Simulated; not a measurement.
# 1T-ZrS2 bilayer (AA) in a perpendicular field

What dipole does a perpendicular field induce in the 1T-ZrS2 bilayer (AA), and does the gap follow? A positive field points along +c.

Method: plane-wave DFT, PBE-D3(BJ), built-in PAW.

This is a report of a sequence of runs, with most program output left out.

### 1. Set-up

The cell holds 6 atoms: 4 S and 2 Zr. Cell: a = 3.680 Å, b = 3.680 Å, c = 49.602 Å, α = 90.0°, β = 90.0°, γ = 120.0°. Regions: layer 1: 1T-ZrS2, 3 atoms (2 S and 1 Zr); layer 2: 1T-ZrS2, 3 atoms (2 S and 1 Zr). Vacuum lies along c.

### 2. Relaxation

The starting cell is a guess, so the in-plane lattice and the atoms are relaxed first, with the slab cut off from its images along the normal.

input.yaml reads:

```yaml
crystal:
  lattice:
    - [3.68, 0.0, 0.0]
    - [-1.84, 3.1869734859, 0.0]
    - [0.0, 0.0, 49.6016082617]
  atoms:
    - { symbol: S, position: [0.6666666667, 0.3333333333, 0.4062368279] }
    - { symbol: Zr, position: [0.0, 0.0, 0.4379979365] }
    - { symbol: S, position: [0.3333333333, 0.6666666667, 0.4697590451] }
    - { symbol: S, position: [0.6666666667, 0.3333333333, 0.5302409549] }
    - { symbol: Zr, position: [0.0, 0.0, 0.5620020635] }
    - { symbol: S, position: [0.3333333333, 0.6666666667, 0.5937631721] }
  periodic: [true, true, false]
kpoints:
  mp_grid: { grid: [12, 12, 1] }
hamiltonian:
  xc: pbe
  dispersion: d3bj
scf:
  occupations: { method: fermi_dirac, width: 0.05 }
  convergence: { dr2_threshold: 1.0e-09 }
relax:
  f_tol: 0.004
  max_steps: 90
  cell: {}
output:
  write_potential: true
  write_density: true
  volumetric_format: npy
```

Command:

```console
$ dft run input.yaml --threads 4 --pin off --max-ram 8192MiB --backend cpu --events-out ev --progress --plain --runs-dir out
```

Elapsed: 52 s, on 4 threads of Arm Neoverse V1, shared host; peak memory 1.1 GiB.

The steps of the relaxation:

| step | energy less that of the first step (eV) | largest force component (eV/Å) | volume (Å³) |
| --- | --- | --- | --- |
| 1 | 0.0000 | 1.3619 | 581.73 |
| 2 | -0.2567 | 0.8664 | 573.08 |
| 3 | -0.3937 | 0.0689 | 572.64 |
| 4 | -0.3800 | 0.1535 | 569.37 |
| 5 | -0.4002 | 0.0208 | 569.99 |
| 6 | -0.4010 | 0.0030 | 569.42 |
| 7* | -0.4007 | 0.0030 | 569.42 |

Relaxation steps marked * repeat the geometry before them on a plane-wave basis chosen anew for their cell, so energy and pressure can jump there. Relaxation step 4 was tried and not accepted.

The run keeps the 12 symmetry operations that it works with, so distortions that break them were not tested.

| cell as run | before | after | change |
| --- | --- | --- | --- |
| a (Å) | 3.680 | 3.641 | -1.1 % |
| b (Å) | 3.680 | 3.641 | -1.1 % |

The atoms that moved most (Å, along periodic axes as changes of fractional coordinates times the final cell, across vacuum about the mean position):

| atom | dx | dy | dz | length |
| --- | --- | --- | --- | --- |
| S1 | 0.000 | 0.000 | 0.316 | 0.316 |
| S6 | 0.000 | 0.000 | -0.316 | 0.316 |
| Zr2 | 0.000 | 0.000 | 0.203 | 0.203 |
| Zr5 | 0.000 | 0.000 | -0.203 | 0.203 |
| S4 | 0.000 | 0.000 | -0.087 | 0.087 |
| S3 | 0.000 | 0.000 | 0.087 | 0.087 |

Final coordinates:

```xyz
6
Lattice="3.6409 0.0000 0.0000 -1.8204 3.1531 0.0000 0.0000 0.0000 49.6016" Properties=species:S:1:pos:R:3
S     1.8204    1.0510   20.4665
Zr    0.0000    0.0000   21.9283
S     0.0000    2.1020   23.3874
S     1.8204    1.0510   26.2142
Zr    0.0000    0.0000   27.6733
S     0.0000    2.1020   29.1351
```

The lattice constant a goes from 3.680 to 3.641 Å.

### 3. Atoms held, field 0, start network

A sawtooth potential applies the field, turning back in the middle of the vacuum. With the dipole correction the typed value is the field outside the slab. The induced dipole is small, so the SCF threshold is tight.

The cell differs from the one that the last finished run ended in (c 49.602 → 26.669 Å).

input.yaml reads:

```yaml
crystal:
  lattice:
    - [3.6408520221, 0.0, 0.0]
    - [-1.8204260111, 3.1530703426, 0.0]
    - [0.0, 0.0, 26.668657843]
  atoms:
    - { symbol: S, position: [0.6666666667, 0.3333333333, 0.3374748011] }
    - { symbol: Zr, position: [0.0, 0.0, 0.3922892593] }
    - { symbol: S, position: [0.3333333333, 0.6666666667, 0.4470019883] }
    - { symbol: S, position: [0.6666666667, 0.3333333333, 0.5529980117] }
    - { symbol: Zr, position: [0.0, 0.0, 0.6077107407] }
    - { symbol: S, position: [0.3333333333, 0.6666666667, 0.6625251989] }
kpoints:
  mp_grid: { grid: [18, 18, 1] }
  band_path:
    path: [[0, 0, 0], [0.5, 0, 0], [0.33333333, 0.33333333, 0], [0, 0, 0]]
    npoints: 16
hamiltonian:
  xc: pbe
  dispersion: d3bj
scf:
  occupations: { method: fermi_dirac, width: 0.02585 }
  convergence: { dr2_threshold: 1.0e-10 }
efield:
  axis: 3
  dipole_correction: true
  ramp_position: 0.97
  ramp_width: 0.06
  amplitude: 0
output:
  dos: { projected: true, e_range: [-6, 5] }
  write_potential: true
  write_density: true
  volumetric_format: npy
  elf: true
```

Wall time 16 s (4 threads); peak memory 0.77 GiB; 63 s of CPU time.

Numbers from this step:

- gap on the k-mesh: 1.010 eV
- dipole along the normal: 1.59e-6 e·Å
- gap along the path: 1.010 eV
- smallest direct gap along the path: 1.644 eV
- ionisation energy, upper face: 6.379 eV
- electron affinity, upper face: 5.369 eV
- gap, the smaller of path and mesh: 1.010 eV

Running mean over a fixed 2.5 Å (it still follows the layers) of the planar mean; the ramp of the sawtooth is left out. Electron's electrostatic potential energy less the Fermi level against z:

z (Å), electron's electrostatic potential energy less the Fermi level (eV) and a bar from the least value:
```
      3.5       5.89 ##############################
      4.0       5.89 ##############################
      4.5       5.89 ##############################
      5.0       5.89 ##############################
      5.5       5.88 ##############################
      6.0       5.87 ##############################
      6.5       5.79 ##############################
      7.0       5.40 #############################
      7.5       3.96 ##########################
      8.0       1.77 ######################
      8.5      -0.61 #################
      9.0      -3.65 ###########
      9.5      -7.11 ###
     10.0      -8.61 
     10.5      -8.81 
     11.0      -8.55 #
     11.5      -6.69 ####
     12.0      -3.19 ###########
     12.5      -0.50 #################
     13.0       1.02 ####################
     13.5       1.23 ####################
     14.0       0.14 ##################
     14.5      -2.12 ##############
     15.0      -5.56 #######
     15.5      -8.21 #
     16.0      -8.78 
     16.5      -8.73 
     17.0      -7.90 ##
     17.5      -4.88 ########
     18.0      -1.50 ###############
     18.5       0.97 ####################
     19.0       3.26 #########################
     19.5       5.05 ############################
     20.0       5.72 ##############################
     20.5       5.85 ##############################
     21.0       5.88 ##############################
     21.5       5.88 ##############################
     22.0       5.89 ##############################
     22.5       5.89 ##############################
     23.0       5.89 ##############################
     23.5       5.89 ##############################
```

The density of states has structure finer than the step of the table below, so its rows give means over 0.25 eV, whole bins alone (the curve runs from -6 to 1.88 eV). Peaks (eV: height): -3.770: 17.7, -3.660: 11.0, -2.990: 15.9, -2.940: 18.9, -2.830: 14.5, -2.580: 13.7, -1.860: 9.08.

Density of states against energy, zero at the Fermi level of the run, which the smearing sets inside the gap; means over each step:

| energy (eV) | density of states (states/eV a cell) |
| --- | --- |
| -5.25 | 0 |
| -5.00 | 0.0523 |
| -4.75 | 2.11 |
| -4.50 | 3.41 |
| -4.25 | 6.16 |
| -4.00 | 3.15 |
| -3.75 | 10.3 |
| -3.50 | 5.09 |
| -3.25 | 4.58 |
| -3.00 | 11.4 |
| -2.75 | 8.48 |
| -2.50 | 8.39 |
| -2.25 | 4.32 |
| -2.00 | 4.50 |
| -1.75 | 6.60 |
| -1.50 | 7.00 |
| -1.25 | 4.71 |
| -1.00 | 3.01 |
| -0.75 | 2.84 |
| -0.50 | 0.177 |
| -0.25 | 0 |
| 0.00 | 0 |
| 0.25 | 0 |
| 0.50 | 0.383 |
| 0.75 | 2.45 |
| 1.00 | 3.10 |
| 1.25 | 5.18 |
| 1.50 | 3.95 |
| 1.75 | 3.02 |

Projected DOS per atom over height of the atomic layer and energy from the Fermi level. Layers: S Zr S S Zr S from below.

Values in states/eV, 22 rows by 6 columns, each cell a mean:
```
0.15 1.24 0.15 0.15 1.24 0.15
0.23 1.94 0.22 0.22 1.94 0.23
0.18 1.21 0.18 0.18 1.21 0.18
0.10 0.61 0.09 0.09 0.61 0.10
0.00 0.00 0.00 0.00 0.00 0.00
0.00 0.00 0.00 0.00 0.00 0.00
0.02 0.00 0.02 0.02 0.00 0.02
0.57 0.06 0.55 0.55 0.06 0.57
0.94 0.16 0.95 0.95 0.16 0.94
1.52 0.34 1.49 1.49 0.34 1.52
1.35 0.33 1.20 1.20 0.33 1.35
0.73 0.38 0.83 0.83 0.38 0.73
1.57 0.91 1.58 1.58 0.91 1.57
1.87 1.79 1.79 1.79 1.79 1.87
1.14 0.73 0.77 0.77 0.73 1.14
1.60 1.00 1.23 1.23 1.00 1.60
0.66 0.64 0.94 0.94 0.64 0.66
0.53 0.72 1.06 1.06 0.72 0.53
0.27 0.36 0.38 0.38 0.36 0.27
0.00 0.00 0.00 0.00 0.00 0.00
0.00 0.00 0.00 0.00 0.00 0.00
0.00 0.00 0.00 0.00 0.00 0.00
```
Columns: height of the atomic layer (Å) from 9 to 17.7 (not evenly spaced); rows upwards: energy from the Fermi level (eV) from -5.96 to 1.87.

The electronic bands at the labelled points (eV, zero at the Fermi level of the run, which the smearing sets inside the gap):

| point | band 21 | band 22 | band 23 | band 24 | band 25 | band 26 | band 27 | band 28 |
| --- | --- | --- | --- | --- | --- | --- | --- | --- |
| Γ | -0.59 | -0.59 | -0.49 | -0.49 | 1.15 | 1.15 | 1.18 | 1.18 |
| halfway | -1.46 | -1.32 | -1.19 | -0.84 | 0.93 | 0.97 | 2.33 | 2.37 |
| M | -2.02 | -1.55 | -1.40 | -1.37 | 0.52 | 0.62 | 2.94 | 2.95 |
| halfway | -2.48 | -2.22 | -1.89 | -1.63 | 1.22 | 1.36 | 2.84 | 2.85 |
| K | -2.31 | -2.29 | -2.29 | -1.95 | 1.90 | 1.97 | 2.54 | 2.54 |
| halfway | -2.09 | -2.06 | -1.11 | -1.01 | 1.50 | 1.61 | 1.78 | 1.95 |
| Γ | -0.59 | -0.59 | -0.49 | -0.49 | 1.15 | 1.15 | 1.18 | 1.18 |

Electrostatic potential energy in the ca plane at fractional y = 0.000, with atoms of Zr within 0.2 Å of it. With pseudopotentials it is smooth inside the atoms' cores, unlike the true potential.

Values in eV, 6 rows by 16 columns, each cell a mean:
```
  6   6   6   6   6   6   5  -2 -47 -37   1   5   4 -11 -57 -21
  6   6   6   6   6   6   5   1 -12  -9   2   5   4  -2 -15  -4
  6   6   6   6   6   6   4   0   0   0   0   4   2   0   0   0
  6   6   6   6   6   6   4   0  -1  -1   1   5   3   0  -2   0
  6   6   6   6   6   6   5   0 -22 -16   2   5   4  -4 -28  -8
  6   6   6   6   6   6   5  -3 -53 -43   0   5   4 -13 -62 -25
```
Columns run along c (16.0 Å, from fractional 0.06 to 0.66 of the cell; values clipped at the 3rd and 97th percentile), rows up along a (3.6 Å). Atoms in or near the plane, at fractional coordinates: Zr at (0.39, 0.00), Zr at (0.61, 0.00).

Valence density in the ca plane at fractional y = 0.000, with atoms of Zr within 0.2 Å of it. It is the smooth field of the valence electrons, not physical close to the nuclei.

Ten steps, logarithmic in the rise over the least value, from '0' (0.0 e/Å³) to '9' (3.9 e/Å³), each cell a mean:
```
00000000000000000011248999842110001235999973
00000000000000000012346898643211012234789753
00000000000000000123444565444321112344455544
00000000000000000134444333444432123444433444
00000000000000001234554333455432224454433345
00000000000000001234554333455432123454433345
00000000000000000123444444444321123444444444
00000000000000000122345777543221112334677643
00000000000000000012247999742210011235899863
00000000000000000011258999842110001136999973
```
Columns run along c (16.0 Å, from fractional 0.06 to 0.66 of the cell), rows up along a (3.6 Å). Atoms in or near the plane, at fractional coordinates: Zr at (0.39, 0.00), Zr at (0.61, 0.00).

ELF in the ca plane at fractional y = 0.000, with atoms of Zr within 0.2 Å of it. It is the smooth field of the valence electrons, not physical close to the nuclei.

Values, 6 rows by 16 columns, each cell a mean:
```
0.00 0.00 0.00 0.00 0.00 0.00 0.06 0.13 0.63 0.56 0.11 0.03 0.08 0.26 0.67 0.39
0.00 0.00 0.00 0.00 0.00 0.04 0.33 0.51 0.30 0.30 0.53 0.13 0.37 0.42 0.32 0.35
0.00 0.00 0.00 0.00 0.00 0.11 0.59 0.77 0.37 0.48 0.76 0.23 0.57 0.72 0.25 0.64
0.00 0.00 0.00 0.00 0.00 0.09 0.54 0.74 0.30 0.40 0.73 0.21 0.53 0.67 0.19 0.57
0.00 0.00 0.00 0.00 0.00 0.02 0.21 0.36 0.44 0.38 0.37 0.08 0.26 0.31 0.52 0.31
0.00 0.00 0.00 0.00 0.00 0.00 0.03 0.11 0.57 0.56 0.07 0.02 0.05 0.28 0.54 0.43
```
Columns run along c (16.0 Å, from fractional 0.06 to 0.66 of the cell), rows up along a (3.6 Å). Atoms in or near the plane, at fractional coordinates: Zr at (0.39, 0.00), Zr at (0.61, 0.00).

The gap is 1.01 eV, with the valence edge 6.38 eV and the conduction edge 5.37 eV under the upper vacuum level.

### 4. Atoms held, field 0.05 V/Å

input.yaml: that of step 3 with these lines changed.

```diff
@@ -28,5 +28,4 @@
   ramp_width: 0.06
-  amplitude: 0
+  amplitude: 0.05
 output:
-  dos: { projected: true, e_range: [-6, 5] }
   write_potential: true
@@ -34,2 +33 @@
   volumetric_format: npy
-  elf: true
```

Run time: 17 s. Hardware: 4 threads; peak memory 0.75 GiB; 66 s of CPU time.

The dipole is 0.0304 e·Å, and the gap 1.000 eV.

### 5. Single point, field -0.05 V/Å

input.yaml: that of step 4 with these lines changed.

```diff
@@ -28,3 +28,3 @@
   ramp_width: 0.06
-  amplitude: 0.05
+  amplitude: -0.05
 output:
```

The job ended after 17 s (4 threads; peak memory 0.75 GiB).

The dipole is -0.0304 e·Å, and the gap 1.000 eV.

### 6. Single point, field 0.1 V/Å

input.yaml: that of step 5 with these lines changed.

```diff
@@ -26,5 +26,5 @@
   dipole_correction: true
-  ramp_position: 0.97
-  ramp_width: 0.06
-  amplitude: -0.05
+  ramp_position: 0.9531
+  ramp_width: 0.0937
+  amplitude: 0.1
 output:
```

Elapsed: 17 s, on 4 threads; peak memory 0.75 GiB; 68 s of CPU time.

The dipole is 0.0607 e·Å, and the gap 0.973 eV.

### 7. Atoms held, field -0.1 V/Å

input.yaml: that of step 6 with these lines changed.

```diff
@@ -28,3 +28,3 @@
   ramp_width: 0.0937
-  amplitude: 0.1
+  amplitude: -0.1
 output:
```

It took 17 s on 4 threads; peak memory 0.75 GiB; 68 s of CPU time.

The dipole is -0.0607 e·Å, and the gap 0.973 eV.

### 8. Single point, field 0.2 V/Å

input.yaml: that of step 7 with these lines changed.

```diff
@@ -28,3 +28,3 @@
   ramp_width: 0.0937
-  amplitude: -0.1
+  amplitude: 0.2
 output:
```

The job ended after 18 s (4 threads; peak memory 0.75 GiB; 69 s of CPU time).

The dipole is 0.121 e·Å, and the gap 0.898 eV.

### 9. Single point, field -0.2 V/Å

input.yaml: that of step 8 with these lines changed.

```diff
@@ -28,3 +28,3 @@
   ramp_width: 0.0937
-  amplitude: 0.2
+  amplitude: -0.2
 output:
```

Wall time 18 s (4 threads); peak memory 0.75 GiB.

The dipole is -0.121 e·Å, and the gap 0.898 eV.

### 10. Single point, field 0.3 V/Å

input.yaml: that of step 9 with these lines changed.

```diff
@@ -26,5 +26,5 @@
   dipole_correction: true
-  ramp_position: 0.9531
-  ramp_width: 0.0937
-  amplitude: -0.2
+  ramp_position: 0.9504
+  ramp_width: 0.0991
+  amplitude: 0.3
 output:
```

It took 18 s on 4 threads; peak memory 0.75 GiB.

The dipole is 0.182 e·Å, and the gap 0.813 eV.

### 11. Atoms held, field -0.3 V/Å

input.yaml: that of step 10 with these lines changed.

```diff
@@ -28,3 +28,3 @@
   ramp_width: 0.0991
-  amplitude: 0.3
+  amplitude: -0.3
 output:
```

Elapsed: 18 s, on 4 threads; peak memory 0.75 GiB.

The dipole is -0.182 e·Å, and the gap 0.813 eV.

### 12. Single point, field 0.4 V/Å

input.yaml: that of step 11 with these lines changed.

```diff
@@ -26,5 +26,5 @@
   dipole_correction: true
-  ramp_position: 0.9504
-  ramp_width: 0.0991
-  amplitude: -0.3
+  ramp_position: 0.9156
+  ramp_width: 0.1687
+  amplitude: 0.4
 output:
```

Elapsed: 18 s, on 4 threads; peak memory 0.75 GiB; 70 s of CPU time.

The dipole is 0.243 e·Å, and the gap 0.726 eV.

### 13. Atoms held, field -0.4 V/Å

input.yaml: that of step 12 with these lines changed.

```diff
@@ -28,3 +28,3 @@
   ramp_width: 0.1687
-  amplitude: 0.4
+  amplitude: -0.4
 output:
```

Wall time 18 s (4 threads); peak memory 0.75 GiB; 70 s of CPU time.

The dipole is -0.243 e·Å, and the gap 0.726 eV.

### 14. Response, atoms held

This step: plane-wave DFT, PBE-D3(BJ), built-in PAW; response to a field along the normal, atoms held.

The dipoles give the slope, and the difference of two potentials shows where the field is screened.

This step gave:

```yaml
equivalent_conductor_thickness_p_eps_0ae: 9.571 Å
distance_between_the_outer_atoms: 8.669 Å
```

Table of dipole of the cell by applied field:

| applied field (V/Å) | dipole of the cell (e·Å) |
| --- | --- |
| -0.400 | -0.243 |
| -0.300 | -0.182 |
| -0.200 | -0.121 |
| -0.100 | -0.0607 |
| -0.050 | -0.0304 |
| 0.000 | 1.6e-6 |
| 0.050 | 0.0304 |
| 0.100 | 0.0607 |
| 0.200 | 0.121 |
| 0.300 | 0.182 |
| 0.400 | 0.243 |

Local field over the applied field, running mean. From the potentials at -0.05 and 0.05 V/Å; running mean over 2.8 Å. Local field over applied field against z:

| z (Å) | local field over applied field |
| --- | --- |
| 5 | 0.997 |
| 6 | 0.972 |
| 7 | 0.824 |
| 8 | 0.514 |
| 9 | 0.214 |
| 10 | 0.0669 |
| 11 | 0.0654 |
| 12 | 0.172 |
| 13 | 0.270 |
| 14 | 0.251 |
| 15 | 0.128 |
| 16 | 0.0554 |
| 17 | 0.0934 |
| 18 | 0.302 |
| 19 | 0.622 |
| 20 | 0.897 |
| 21 | 0.987 |
| 22 | 0.999 |

The induced electron density oscillates, so the rows of the table below give means over windows of 2.82 Å about each position, cut where the curve ends. Its maxima inside the range that stand out by 2 % of the span (Å: e/Å³ per V/Å): 8.1: 0.00382, 11.0: 5.3e-4, 14.1: 0.00248, 16.7: 5.6e-4. Its minima: 9.9: -5.6e-4, 12.6: -0.00248, 15.7: -5.3e-4, 18.5: -0.00382.

Electrons, planar mean, per unit field. Induced electron density against z; means over each step:

z (Å), induced electron density (e/Å³ per V/Å) and a bar from the least value:
```
     5.41    0.00009 ###############
     8.23    0.00180 ##############################
    11.05   -0.00032 ###########
    13.87    0.00033 #################
    16.69   -0.00031 ###########
    19.51   -0.00158 
    22.33   -0.00001 ##############
```

The smaller of the gaps on the path and on the k-mesh, counted as 0 under 0.03 eV. The gap by applied field:

| applied field (V/Å) | gap (eV) |
| --- | --- |
| -0.400 | 0.726 |
| -0.300 | 0.814 |
| -0.200 | 0.898 |
| -0.100 | 0.973 |
| -0.050 | 1.000 |
| 0.000 | 1.01 |
| 0.050 | 1.000 |
| 0.100 | 0.973 |
| 0.200 | 0.898 |
| 0.300 | 0.814 |
| 0.400 | 0.726 |

By hand: between -0.05 and 0.05 V/Å the dipole changes by 0.06073 e·Å, a slope of 0.6073 e·Å²/V. A perfect conductor of thickness t has p = ε₀AEt, so t = 180.95 × 0.6073 / 11.480 = 9.57 Å (e/ε₀ = 180.95 V·Å, A in Å²).

The induced dipole is that of a conductor 9.57 Å thick.

### 15. Outcome

```
gap without field                          : 1.01 eV
ionisation energy, upper face              : 6.38 eV
electron affinity, upper face              : 5.37 eV
equivalent conductor thickness, atoms held : 9.57 Å
```

In words: The induced dipole equals that of a perfect conductor 9.57 Å thick, while the outer atoms lie 8.67 Å apart; an out-of-plane ε follows only once a thickness t is chosen, by 1 − 1/ε = 9.57 Å / t. The gap goes from 1.01 eV to 0.73 eV at -0.4 V/Å. With the field reversed the gap is 0.73 eV at 0.4 V/Å. Semilocal functionals give gaps that are too small, and excitons are not included. Spin-orbit coupling is left out.

[Logs are printed without paths, hosts, clocks, repeated set-up lines and the standing remarks that a program may print on its own settings, such as how far it seeks lower states.]

[Hosts, paths, dates, database ids (printed as entryN), source tags and the programs' standing remarks are cut or masked in the printed files.]

[Maps of the electrostatic potential energy from the program leave out the sawtooth potential of an applied field or a dipole correction, so their vacuum need not be flat; planar profiles and work functions include it.]
